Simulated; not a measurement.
# A thicker film of SrZrO3 (001), SrO faces from four thinner ones

In a field along its normal an insulating film takes a dipole p. Written as a length, p/(ε₀AE), it should grow by 1 − 1/ε for each ångström added.

Set-up. Plane waves with PAW datasets (the program's set soft_2), PBE; perovskite films relaxed at a bulk in-plane lattice constant near the measured one, then held in weak fields of both signs with a dipole correction (A is the cell's area, E the outer field).

```tsv
run	distance between the outer atoms (Å)	p/(ε₀AE) (Å)
2 units	8.433	8.803
3 units	12.642	12.042
4 units	16.851	15.314
5 units	21.059	18.593
6 units	25.267	?
```

Q: Estimate the withheld value from the rows shown.

A least-squares line through the 4 rows shown has slope 0.7756 and intercept 2.2508; no row lies more than 0.014 Å off it. That slope means ε = 1/(1 − 0.7756) = 4.46. At 25.267 it gives 0.7756 × 25.267 + 2.2508 = 21.848 Å, beyond the rows fitted. Rounding and scatter of the rows alone allow about ±0.023 Å there.

The run itself gives 21.873 Å: a miss of +0.025 Å, or 0.1 % of the value. The length is met to within 1 %, though ε is more sensitive than the length: the two thickest films give ε = 4.53.

**Limits.** This is the electronic response alone. A unit is one step of the cut along the normal (a plane, a pair of planes or a cell), and the layers relax along it, away from their bulk spacing where the functional's lattice constant differs from the one held.

Wall times in the study that this comes from, which may hold more runs than are used here, all on 4 threads of Arm Neoverse V1, shared host:

| run | level | formula | atoms | k-mesh | cutoff | runs | wall time |
| --- | --- | --- | --- | --- | --- | --- | --- |
| relaxation of atoms | PBE | Sr3Zr2O7 | 12 | 6×6×1 | 420 eV | 3 | 42 to 44 s each |
| SCF | PBE | Sr3Zr2O7 | 12 | 6×6×1 | 420 eV | 3 | 9.9 to 12 s each |
| relaxation of atoms | PBE | Sr4Zr3O10 | 17 | 6×6×1 | 420 eV | 1 | 80 s |
| SCF | PBE | Sr4Zr3O10 | 17 | 6×6×1 | 420 eV | 3 | 19 to 23 s each |
| relaxation of atoms | PBE | Sr5Zr4O13 | 22 | 6×6×1 | 420 eV | 3 | 2.5 to 2.6 min each |
| SCF | PBE | Sr5Zr4O13 | 22 | 6×6×1 | 420 eV | 3 | 32 to 40 s each |
| relaxation of atoms | PBE | Sr6Zr5O16 | 27 | 6×6×1 | 420 eV | 3 | 3.4 to 3.7 min each |
| SCF | PBE | Sr6Zr5O16 | 27 | 6×6×1 | 420 eV | 3 | 49 to 62 s each |
| relaxation of atoms | PBE | Sr7Zr6O19 | 32 | 6×6×1 | 420 eV | 1 | 4.5 min |
| SCF and DOS | PBE | Sr7Zr6O19 | 32 | 6×6×1 | 420 eV | 1 | 68 s |
| SCF | PBE | Sr7Zr6O19 | 32 | 6×6×1 | 420 eV | 2 | 80 s each |
| SCF and bands | PBE | SrZrO3 | 5 | 8×8×8 | 420 eV | 1 | 2.3 s |
| align-bands (post-processing) | PBE | Sr7Zr6O19 | 32 | – | – | 2 | 0.07 to 0.09 s each |
| SCF | HSE06 | SrZrO3 | 5 | 6×6×6 | 420 eV | 1 | 16 s |

[Logs are printed without paths, hosts, clocks, repeated set-up lines and the standing remarks that a program may print on its own settings, such as how far it seeks lower states.]
